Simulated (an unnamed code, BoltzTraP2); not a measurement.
**Li3TeBr (invented, antiperovskite type): deformation potentials from strained cells**

What does a small strain do to the gap and valleys of Li3TeBr (invented, antiperovskite type)? The cell was relaxed beforehand at this level; its volume lies 34.6 % under that of the starting entry.

Main program and level: unnamed code; DFT PBEsol, scalar-relativistic, plane waves, PAW.

## Step 1: Starting point

Symmetry: Pm-3m, No. 221, cubic system. Conventional cell: a = 5.157 Å, b = 5.157 Å, c = 5.157 Å, α = 90.00°, β = 90.00°, γ = 90.00°. Br has 12 Li at 3.65 Å nearest. Nearest to Te lie 6 Li at 2.58 Å. Li has 2 Te at 2.58 Å nearest. Farther neighbours and most contacts between anions are not listed.

## Step 2: Tight relaxation

The runs that follow take small differences, which need a base closer to rest than an ordinary relaxation gives.

File input.yaml:

```yaml
crystal:
  lattice:
    - [5.1574818839, 0.0, 0.0]
    - [0.0, 5.1574818839, 0.0]
    - [0.0, 0.0, 5.1574818839]
  atoms:
    - { symbol: Br, position: [0.0, 0.0, 0.0] }
    - { symbol: Te, position: [0.5, 0.5, 0.5] }
    - { symbol: Li, position: [0.5, 0.5, 0.0] }
    - { symbol: Li, position: [0.5, 0.0, 0.5] }
    - { symbol: Li, position: [0.0, 0.5, 0.5] }
kpoints:
  mp_grid: { grid: [6, 6, 6] }
hamiltonian:
  xc: pbesol
scf:
  occupations: { method: fixed }
output:
  forces: true
  stress: true
  eigenvalues: true
relax:
  adjacent_minimum: "off"
  f_tol: 0.001
  max_steps: 60
  cell: { stress_tol: 0.01 }
```

The run is started by

```console
> dft run input.yaml --threads 4 --pin off --max-ram 9216MiB --backend cpu --events-out ev --progress --plain --runs-dir out
```

Numbers of over 12 decimals in the logs are rounded to 6 here.

What it wrote:

```text
Engine: dft, x86_64-unknown-linux-gnu
Pseudopotentials: kind: paw
Pseudopotential: Br, paw, valence charge 7, recommended cutoff 420 eV (normal), Br.paw
Pseudopotential: Te, paw, valence charge 16, recommended cutoff 420 eV (normal), Te.paw
Pseudopotential: Li, paw, valence charge 3, recommended cutoff 420 eV (normal), Li.paw
Functional definition: PBEsol
  exchange = pbesol_x
[...]
F+E_penalty+E_count = -10251.77471375 eV   max|allowed force component| = 6.064e-30 eV/Å   (the final SCF, on the basis selected at the relaxed cell)
  cell:  # Å, volume = 137.0719 Å³
    - [5.156039, 0, 0]
    - [0, 5.156039, 0]
    - [0, 0, 5.156039]
  atoms:
    - { symbol: Br, position: [0, 0, 0] }
    - { symbol: Te, position: [0.5, 0.5, 0.5] }
    - { symbol: Li, position: [0.5, 0.5, 0] }
    - { symbol: Li, position: [0.5, 0, 0.5] }
    - { symbol: Li, position: [0, 0.5, 0.5] }
[key lines of the parts left out:]
SCF converged after 5 iterations
Free energy (F): -10251.774714 eV
Fermi energy:    1.277191 eV
P = ⅓ Tr σ = -0.0045 GPa (-0.045 kbar)
```

Elapsed: 1.3 s, on 4 threads of AMD EPYC 9R45 (Zen 5), shared host; peak memory 0.52 GiB; 4 s of CPU time.

Little changed from the start: no atom moved by 0.005 Å and no cell edge by 0.1 %.

Numbers from this step:

| Item | Value |
| --- | --- |
| free energy | -10251.7747 eV |
| pressure | -0.004513 GPa |
| energy per atom | -2050.3549 eV |
| volume per atom | 27.41 Å³ |
| VBM k | 0, -0.5, -0.5 |
| CBM k | 0, 0, 0 |
| gap on the ground-state mesh | 3.103 eV |
| direct gap on the ground-state mesh | 3.198 eV |

## Step 3: Effective masses

The curvature is taken from levels at small steps around each extremum, in 13 directions and at two step lengths.

File input.yaml:

```yaml
crystal:
  lattice:
    - [5.156038586, 0.0, 0.0]
    - [0.0, 5.156038586, 0.0]
    - [0.0, 0.0, 5.156038586]
  atoms:
    - { symbol: Br, position: [0.0, 0.0, 0.0] }
    - { symbol: Te, position: [0.5, 0.5, 0.5] }
    - { symbol: Li, position: [0.5, 0.5, 0.0] }
    - { symbol: Li, position: [0.5, 0.0, 0.5] }
    - { symbol: Li, position: [0.0, 0.5, 0.5] }
kpoints:
  mp_grid: { grid: [6, 6, 6] }
hamiltonian:
  xc: pbesol
scf:
  occupations: { method: gaussian, width: 0.01 }
  n_extra_bands: 11
output:
  eigenvalues: true
  eigenstates:
    kpoints:
      - [0.0, 0.0, 0.0]
      - [0.006564872, 0.0, 0.0]
      - [0.0, 0.006564872, 0.0]
      - [0.0, 0.0, 0.006564872]
      - [0.004642066, 0.004642066, 0.0]
      - [0.004642066, -0.004642066, 0.0]
      - [0.004642066, 0.0, 0.004642066]
      - [0.004642066, 0.0, -0.004642066]
      [... 151 more points cut here ...]
checkpoint:
  read: start.run
  write: ck
  compress: false
  write_wavefunctions: false
  write_every: 100000
```

What it wrote:

```text
Warning: checkpoint.read: basis.xc_grid differs: saved 2, current 1 (points along each axis for each point of the dense box; where the key is left out runs that use forces, runs that use the stress, dielectric runs by a finite field, finite-displacement phonons, runs of phonons.displacement_patterns under a GGA or a meta-GGA, phonons by method: dfpt, dielectric runs by the response, runs on support functions, runs on [...]
[...]
--- Band table (eV; the first three rows and the last of 20) ---
  k-point 0: bands = [... 12 lower, -0.2518, 1.0438, 1.0438, 1.0438, 4.3800, 6.1636, 6.1636, 9.2483, ... 7 higher]
  k-point 1: bands = [... 12 lower, -0.1689, 0.8102, 0.9630, 0.9630, 4.8289, 6.2576, 6.4297, 8.2207, ... 7 higher]
  k-point 2: bands = [... 12 lower, 0.0592, 0.3786, 0.7357, 0.7357, 5.8461, 6.5212, 6.9612, 7.6292, ... 7 higher]
  k-point 19: bands = [... 12 lower, 0.0222, 0.3082, 0.3082, 0.3082, 6.1530, 6.1530, 6.1530, 9.0473, ... 7 higher]
[key lines of the parts left out:]
SCF converged after 3 iterations
Free energy (F): -10251.774801 eV
Fermi energy:    2.828636 eV
```

Wall time 1.7 s (4 threads); peak memory 0.58 GiB; 6.1 s of CPU time.

This step gave:

```yaml
free_energy: -10251.7748 eV
energy_per_atom: -2050.3550 eV
gap: 3.103 eV
least_direct_gap_at_the_extrema: 3.198 eV
```

Principal masses from central differences at 0.008 and 0.03 1/Å; none where several bands meet, where no mass tensor could be fitted or where the gap at the point is too small for a parabola. Band extrema:

```tsv
band	point	k1	k2	k3	valleys in the zone	degeneracy	E - E_VBM (eV)	direct gap there (eV)	m1 (m_e)	m2 (m_e)	m3 (m_e)	DOS mass of one valley (m_e)	conductivity mass (m_e)	non-parabolicity (1/eV)
conduction	Γ	0	0	0	1	1	3.103	3.336	0.319	0.319	0.319	0.319	0.319	-
conduction	M	0	-0.5	-0.5	3	1	3.198	3.198	0.378	0.394	0.394	0.389	0.388	-
valence	M	0	-0.5	-0.5	3	2	0	3.198	-	-	-	-	-	-
```

The refined gap is 3.103 eV, within a few meV of the value on the ground-state mesh. Spin–orbit coupling is left out, and with these heavy atoms it can move the edges and change the masses.

## Step 4: Strained cell: uniform, +0.5 %

Uniform scaling of the cell gives the volume potentials and the stiffness against it.

The cell differs from the one that the last finished run ended in (a 5.156 → 5.182 Å, b 5.156 → 5.182 Å, c 5.156 → 5.182 Å).

File input.yaml:

```yaml
crystal:
  lattice:
    - [5.1818187789, 0.0, 0.0]
    - [0.0, 5.1818187789, 0.0]
    - [0.0, 0.0, 5.1818187789]
  atoms:
    - { symbol: Br, position: [0.0, 0.0, 0.0] }
    - { symbol: Te, position: [0.5, 0.5, 0.5] }
    - { symbol: Li, position: [0.5, 0.5, 0.0] }
    - { symbol: Li, position: [0.5, 0.0, 0.5] }
    - { symbol: Li, position: [0.0, 0.5, 0.5] }
kpoints:
  mp_grid: { grid: [4, 4, 4] }
hamiltonian:
  xc: pbesol
scf:
  occupations: { method: gaussian, width: 0.01 }
  n_extra_bands: 8
output:
  forces: true
  stress: true
  eigenvalues: true
  eigenstates:
    kpoints:
      - [0.0, 0.0, 0.0]
      - [0.0, 0.5, 0.5]
      - [0.5, 0.0, 0.5]
      - [0.5, 0.5, 0.0]
      - [0.0, 0.5, 0.5]
      - [0.5, 0.0, 0.5]
      - [0.5, 0.5, 0.0]
  write_potential: true
  volumetric_format: npy
```

What it wrote:

```text
[...]
Crystal: 5 atoms, lattice volume = 139.138 Å³
Basis set: ecut = 420 eV, 2721 PW (Γ), exchange–correlation on 72×72×72 points (8 copies of the dense FFT grid, shifted against one another)
Bands: 24, of which v1, the nominal top of the filled ones, is band 16 counted from 1 (15 counted from 0)
Symmetry: 48 space group operations
[...]
k-points: 10 of 64
[...]
k-point 0: bands = [... 12 lower, -0.3141, 0.9528, 0.9528, 0.9528, 4.2517, 6.0549, 6.0549, 9.1214, ... 4 higher]
  k-point 1: bands = [... 12 lower, -0.1363, 0.5132, 0.7790, 0.7790, 5.1599, 6.2658, 6.5817, 7.7490, ... 4 higher]
  k-point 2: bands = [... 12 lower, 0.2284, 0.2284, 0.4143, 0.4143, 6.5995, 6.6709, 6.7659, 7.3397, ... 4 higher]
  k-point 9: bands = [... 12 lower, -0.0367, 0.2241, 0.2241, 0.2241, 6.0338, 6.0338, 6.0338, 8.9045, ... 4 higher]
[key lines of the parts left out:]
SCF converged after 6 iterations
Free energy (F): -10251.772670 eV
Fermi energy:    2.714513 eV
P = ⅓ Tr σ = -0.2775 GPa (-2.775 kbar)
```

It took 0.47 s on 4 threads; peak memory 0.48 GiB.

A gap read on the k-mesh alone can miss the band edges.

From the run's Fermi level; bands 1 to 16 are filled. Levels at the listed points:

```tsv
k1	k2	k3	band 14 (eV)	band 15 (eV)	band 16 (eV)	band 17 (eV)	band 18 (eV)	band 19 (eV)
0	0	0	-1.762	-1.762	-1.762	1.537	3.34	3.34
0	0.5	0.5	-2.216	-1.537	-1.537	1.675	3.575	3.805
0.5	0	0.5	-2.216	-1.537	-1.537	1.675	3.575	3.805
0.5	0.5	0	-2.216	-1.537	-1.537	1.675	3.575	3.805
0	0.5	0.5	-2.216	-1.537	-1.537	1.675	3.575	3.805
0.5	0	0.5	-2.216	-1.537	-1.537	1.675	3.575	3.805
0.5	0.5	0	-2.216	-1.537	-1.537	1.675	3.575	3.805
```

The pressure is -0.28 GPa.

## Step 5: Strained cell: uniform, -0.5 %

The opposite sign, so that central differences cancel the even orders.

The cell differs from the one that the last finished run ended in (a 5.182 → 5.130 Å, b 5.182 → 5.130 Å, c 5.182 → 5.130 Å).

input.yaml: that of step 4 with these lines changed.

```diff
@@ -2,5 +2,5 @@
   lattice:
-    - [5.1818187789, 0.0, 0.0]
-    - [0.0, 5.1818187789, 0.0]
-    - [0.0, 0.0, 5.1818187789]
+    - [5.1302583931, 0.0, 0.0]
+    - [0.0, 5.1302583931, 0.0]
+    - [0.0, 0.0, 5.1302583931]
   atoms:
```

What it wrote:

```text
[...]
Crystal: 5 atoms, lattice volume = 135.026 Å³
Basis set: ecut = 420 eV, 2601 PW (Γ), exchange–correlation on 72×72×72 points (8 copies of the dense FFT grid, shifted against one another)
Bands: 24, of which v1, the nominal top of the filled ones, is band 16 counted from 1 (15 counted from 0)
Symmetry: 48 space group operations
[...]
k-points: 10 of 64
[...]
k-point 0: bands = [... 12 lower, -0.1876, 1.1377, 1.1377, 1.1377, 4.5120, 6.2747, 6.2747, 9.3774, ... 4 higher]
  k-point 1: bands = [... 12 lower, -0.0017, 0.6795, 0.9537, 0.9537, 5.4456, 6.4796, 6.8285, 7.9835, ... 4 higher]
  k-point 2: bands = [... 12 lower, 0.3883, 0.3883, 0.5612, 0.5612, 6.8539, 6.9250, 7.0575, 7.5809, ... 4 higher]
  k-point 9: bands = [... 12 lower, 0.0830, 0.3946, 0.3946, 0.3946, 6.2755, 6.2755, 6.2755, 9.1929, ... 4 higher]
[key lines of the parts left out:]
SCF converged after 7 iterations
Free energy (F): -10251.772708 eV
Fermi energy:    2.946169 eV
P = ⅓ Tr σ = 0.2890 GPa (2.890 kbar)
```

The job ended after 0.48 s (4 threads; peak memory 0.47 GiB; 1.4 s of CPU time).

From the run's Fermi level; bands 1 to 16 are filled. Levels at the listed points:

```tsv
k1	k2	k3	band 14 (eV)	band 15 (eV)	band 16 (eV)	band 17 (eV)	band 18 (eV)	band 19 (eV)
0	0	0	-1.808	-1.808	-1.808	1.566	3.329	3.329
0	0.5	0.5	-2.295	-1.566	-1.566	1.616	3.615	3.768
0.5	0	0.5	-2.295	-1.566	-1.566	1.616	3.615	3.768
0.5	0.5	0	-2.295	-1.566	-1.566	1.616	3.615	3.768
0	0.5	0.5	-2.295	-1.566	-1.566	1.616	3.615	3.768
0.5	0	0.5	-2.295	-1.566	-1.566	1.616	3.615	3.768
0.5	0.5	0	-2.295	-1.566	-1.566	1.616	3.615	3.768
```

The pressure is 0.29 GPa.

The run ends at a pressure of 0.29 GPa.

## Step 6: Strained cell: along z, +0.5 %

A stretch along z lowers the symmetry: it can split degenerate edges and shift valleys on the z axis against those on x and y.

The cell differs from the one that the last finished run ended in (a 5.130 → 5.156 Å, b 5.130 → 5.156 Å, c 5.130 → 5.182 Å).

input.yaml: that of step 5 with these lines changed.

```diff
@@ -2,5 +2,5 @@
   lattice:
-    - [5.1302583931, 0.0, 0.0]
-    - [0.0, 5.1302583931, 0.0]
-    - [0.0, 0.0, 5.1302583931]
+    - [5.156038586, 0.0, 0.0]
+    - [0.0, 5.156038586, 0.0]
+    - [0.0, 0.0, 5.1818187789]
   atoms:
```

What it wrote:

```text
[...]
Crystal: 5 atoms, lattice volume = 137.757 Å³
Basis set: ecut = 420 eV, 2721 PW (Γ), exchange–correlation on 72×72×72 points (8 copies of the dense FFT grid, shifted against one another)
Bands: 24, of which v1, the nominal top of the filled ones, is band 16 counted from 1 (15 counted from 0)
Symmetry: 16 space group operations
[...]
k-points: 18 of 64
[...]
k-point 0: bands = [... 12 lower, -0.2692, 1.0109, 1.0109, 1.0185, 4.3371, 6.1091, 6.1458, 9.1979, ... 4 higher]
  k-point 1: bands = [... 12 lower, -0.0904, 0.5733, 0.8337, 0.8337, 5.2519, 6.3529, 6.6434, 7.8402, ... 4 higher]
  k-point 2: bands = [... 12 lower, 0.2769, 0.2769, 0.4636, 0.4636, 6.6975, 6.7433, 6.8659, 7.4398, ... 4 higher]
  k-point 17: bands = [... 12 lower, 0.0068, 0.2773, 0.2773, 0.2858, 6.0885, 6.1254, 6.1254, 8.9841, ... 4 higher]
[key lines of the parts left out:]
SCF converged after 7 iterations
Free energy (F): -10251.774011 eV
Fermi energy:    2.792552 eV
P = ⅓ Tr σ = -0.0960 GPa (-0.960 kbar)
```

Wall time 0.61 s (4 threads); peak memory 0.5 GiB; 1.9 s of CPU time.

From the run's Fermi level; bands 1 to 16 are filled. Levels at the listed points:

```tsv
k1	k2	k3	band 14 (eV)	band 15 (eV)	band 16 (eV)	band 17 (eV)	band 18 (eV)	band 19 (eV)
0	0	0	-1.782	-1.782	-1.774	1.544	3.317	3.353
0	0.5	0.5	-2.242	-1.548	-1.544	1.66	3.594	3.795
0.5	0	0.5	-2.242	-1.548	-1.544	1.66	3.594	3.795
0.5	0.5	0	-2.247	-1.554	-1.554	1.642	3.57	3.772
0	0.5	0.5	-2.242	-1.548	-1.544	1.66	3.594	3.795
0.5	0	0.5	-2.242	-1.548	-1.544	1.66	3.594	3.795
0.5	0.5	0	-2.247	-1.554	-1.554	1.642	3.57	3.772
```

At this level the gap is 3.09 eV on the k-mesh of the self-consistent run, which can miss the band edges.

## Step 7: Strained cell: along z, -0.5 %

The opposite sign, so that central differences cancel the even orders.

The cell differs from the one that the last finished run ended in (c 5.182 → 5.130 Å).

input.yaml: that of step 6 with these lines changed.

```diff
@@ -4,3 +4,3 @@
     - [0.0, 5.156038586, 0.0]
-    - [0.0, 0.0, 5.1818187789]
+    - [0.0, 0.0, 5.1302583931]
   atoms:
```

What it wrote:

```text
[...]
Crystal: 5 atoms, lattice volume = 136.387 Å³
Basis set: ecut = 420 eV, 2673 PW (Γ), exchange–correlation on 72×72×72 points (8 copies of the dense FFT grid, shifted against one another)
Bands: 24, of which v1, the nominal top of the filled ones, is band 16 counted from 1 (15 counted from 0)
Symmetry: 16 space group operations
[...]
k-points: 18 of 64
[...]
k-point 0: bands = [... 12 lower, -0.2233, 1.0701, 1.0776, 1.0776, 4.4238, 6.1821, 6.2194, 9.2872, ... 4 higher]
  k-point 1: bands = [... 12 lower, -0.0489, 0.6176, 0.8972, 0.8972, 5.3506, 6.3911, 6.7654, 7.8904, ... 4 higher]
  k-point 2: bands = [... 12 lower, 0.3381, 0.3381, 0.5104, 0.5104, 6.7802, 6.8244, 6.9543, 7.4785, ... 4 higher]
  k-point 17: bands = [... 12 lower, 0.0447, 0.3314, 0.3397, 0.3397, 6.1812, 6.1812, 6.2187, 9.0809, ... 4 higher]
[key lines of the parts left out:]
SCF converged after 7 iterations
Free energy (F): -10251.774025 eV
Fermi energy:    2.870192 eV
P = ⅓ Tr σ = 0.0928 GPa (0.928 kbar)
```

Wall time 0.6 s (4 threads); peak memory 0.5 GiB.

From the run's Fermi level; bands 1 to 16 are filled. Levels at the listed points:

```tsv
k1	k2	k3	band 14 (eV)	band 15 (eV)	band 16 (eV)	band 17 (eV)	band 18 (eV)	band 19 (eV)
0	0	0	-1.8	-1.793	-1.793	1.554	3.312	3.349
0	0.5	0.5	-2.272	-1.563	-1.56	1.628	3.591	3.763
0.5	0	0.5	-2.272	-1.563	-1.56	1.628	3.591	3.763
0.5	0.5	0	-2.267	-1.554	-1.554	1.645	3.616	3.798
0	0.5	0.5	-2.272	-1.563	-1.56	1.628	3.591	3.763
0.5	0	0.5	-2.272	-1.563	-1.56	1.628	3.591	3.763
0.5	0.5	0	-2.267	-1.554	-1.554	1.645	3.616	3.798
```

The run ends at a pressure of 0.09 GPa.

## Step 8: Strained cell: shear along [111], +0.5 %

A shear along [111] gives the trigonal potential and C44.

The cell differs from the one that the last finished run ended in (c 5.130 → 5.156 Å, α 90.0 → 89.4°, β 90.0 → 89.4°, γ 90.0 → 89.4°).

input.yaml: that of step 7 with these lines changed.

```diff
@@ -2,5 +2,5 @@
   lattice:
-    - [5.156038586, 0.0, 0.0]
-    - [0.0, 5.156038586, 0.0]
-    - [0.0, 0.0, 5.1302583931]
+    - [5.156038586, 0.0257801929, 0.0257801929]
+    - [0.0257801929, 5.156038586, 0.0257801929]
+    - [0.0257801929, 0.0257801929, 5.156038586]
   atoms:
```

What it wrote:

```text
[...]
Crystal: 5 atoms, lattice volume = 137.062 Å³
Basis set: ecut = 420 eV, 2675 PW (Γ), exchange–correlation on 72×72×72 points (8 copies of the dense FFT grid, shifted against one another)
Bands: 24, of which v1, the nominal top of the filled ones, is band 16 counted from 1 (15 counted from 0)
Symmetry: 12 space group operations
[...]
k-points: 13 of 64
[...]
k-point 0: bands = [... 12 lower, -0.2386, 1.0063, 1.0644, 1.0644, 4.3805, 6.1648, 6.1648, 9.2040, ... 4 higher]
  k-point 1: bands = [... 12 lower, -0.0658, 0.5947, 0.8554, 0.8782, 5.3012, 6.3730, 6.7043, 7.8382, ... 4 higher]
  k-point 2: bands = [... 12 lower, 0.2981, 0.3192, 0.4802, 0.4940, 6.7570, 6.7629, 6.9097, 7.4278, ... 4 higher]
  k-point 12: bands = [... 12 lower, 0.0230, 0.2813, 0.3232, 0.3232, 6.0855, 6.1886, 6.1886, 9.0466, ... 4 higher]
[key lines of the parts left out:]
SCF converged after 7 iterations
Free energy (F): -10251.773979 eV
Fermi energy:    2.836775 eV
P = ⅓ Tr σ = -0.0028 GPa (-0.028 kbar)
```

It took 0.54 s on 4 threads; peak memory 0.48 GiB; 1.6 s of CPU time.

[end of part 1 of 2]

[Launcher and loader lines and one remark on files are left out of these logs.]

[Logs are printed without paths, hosts, clocks, repeated set-up lines and the standing remarks that a program may print on its own settings, such as how far it seeks lower states.]

[Hosts, paths, dates, database ids (printed as entryN), source tags and the programs' standing remarks are cut or masked in the printed files.]
